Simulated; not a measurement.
Computed results, one entry a study.

**ScCd2P2: relaxing a made-up structure**

The structure is tetragonal, space group I4/mmm (No. 139). Conventional cell: a = 3.724 Å, b = 3.724 Å, c = 14.597 Å, α = 90.00°, β = 90.00°, γ = 90.00°. Cd has 4 Cd at 2.63 Å and 4 P at 3.16 Å nearest. Sc has 8 P at 2.85 Å nearest. P has 1 P at 2.20 Å and 4 Sc at 2.85 Å and 4 Cd at 3.16 Å nearest. Farther neighbours are not listed.

| Quantity | Value |
| --- | --- |
| method | DFT, PBEsol, plane-wave PAW, files of the set soft_1, scalar-relativistic, no spin, cell and ions relaxed at zero pressure; PAW set soft_1 (and 1 further level or step) |
| program | unnamed code |
| settings of one run | cutoff 420 eV, 9×9×9 k-mesh, Fermi-Dirac occupations, smearing width 0.05 eV, PAW set soft 1 |
| cost | 2 runs, 79 s in all on 4 threads of Arm Neoverse V1, shared host (the runs of this entry) |
| notes | Bands cross the Fermi level, so it is a metal or semimetal at this level. The electron count is odd, which forces that without spin polarisation or a larger cell. |
| space group, relaxed | I4/mmm |
| conventional cell | a = 3.724, b = 3.724, c = 14.597 Å; α = 90.0°, β = 90.0°, γ = 90.0° |
| volume per atom | 20.24 Å³ (guess 17.18) |

ScCd2P2 relaxes to I4/mmm with a = 3.724, b = 3.724 and c = 14.597 Å. The guessed volume was 15 % too small.

[Hosts, paths, dates, database ids (printed as entryN), source tags and the programs' standing remarks are cut or masked in the printed files.]
